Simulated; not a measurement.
## WSi2P4 monolayer: dipole of the cell against applied field, fitted and tested on a withheld row

System: WSi2P4 monolayer, 4 P, 2 Si and 1 W in the cell. Cell as run: a = 3.387, b = 3.387, c = 27.428 Å, angles 90.0, 90.0, 120.0°, 7 atoms. From the study “WSi2P4 monolayer in a perpendicular field”.

Method: plane-wave DFT, PBEsol-D3(BJ), built-in PAW (set soft_1); response to a field along the normal, atoms held; PAW set soft_1. The program's warnings: xc potential rough in thin density. Semilocal functionals give gaps that are too small, and excitons are not included. Spin-orbit coupling is left out, which matters for the bands of elements this heavy. The outer anions sit over the metal atoms, one of several polytypes of such layers and not the lowest for every compound.

The table, with one value held back:

```
applied field (V/Å)  dipole of the cell (e·Å)
               -0.2                   -0.1240
               -0.1                   -0.0620
                  0                    0.0000
                0.1                    0.0620
                0.2                    0.1240
               0.35                         ?
```

**Question.** Fit the rows given and predict the dipole of the cell at applied field = 0.35 V/Å.

**Law.** In a weak field the induced dipole is proportional to the field, so the points should lie on a straight line whose intercept is the permanent dipole. In symbols, p = c0 + c1 F, with dipole of the cell in e·Å.

**Fit.** Least squares on 5 rows: the means are -5.5511e-18 for F and 0 for the value; the sums about the means are Sxx = 0.1 and Sxy = 0.062. So c1 = Sxy/Sxx = 0.62 and c0 = 0 − c1 × (-5.5511e-18) = 0.

```
applied field (V/Å)  computed       fit  computed − fit
               -0.2   -0.1240  -0.12400         0.00000
               -0.1   -0.0620  -0.06200         0.00000
                  0    0.0000   0.00000         0.00000
                0.1    0.0620   0.06200         0.00000
                0.2    0.1240   0.12400         0.00000
```

The slope, 0.62 e Å²/V, is the response of the cell; times 14.40 eV Å it is a polarisability volume α of 8.93 Å³. Over the cell's area of 9.934 Å², 4πα/A = 11.3 Å, which in a slab model is d (1 − 1/ε).

**Prediction.** At applied field = 0.35 V/Å the law predicts 0.21700 e·Å. The computed value is 0.2171 e·Å, 0.00010 above the prediction (under 0.1 % of it). The row lies beyond the fitted rows, so this is an extrapolation.

Measured cost of this study's runs, whether or not they are used above (PBEsol-D3(BJ), Si2P4W, 7 atoms, k-mesh 18×18×1, cutoff 420 eV), all on 4 threads of Intel Xeon Platinum 8259CL at 2.50GHz (Skylake/Cascade Lake), shared host:

| run | runs | wall time |
| --- | --- | --- |
| SCF, bands and DOS | 2 | 59 to 68 s each |
| SCF and bands | 4 | 24 to 27 s each |

[Logs are printed without paths, hosts, clocks, repeated set-up lines and the standing remarks that a program may print on its own settings, such as how far it seeks lower states.]

[Hosts, paths, dates, database ids (printed as entryN), source tags and the programs' standing remarks are cut or masked in the printed files.]

[Maps of the electrostatic potential energy from the program leave out the sawtooth potential of an applied field or a dipole correction, so their vacuum need not be flat; planar profiles and work functions include it.]
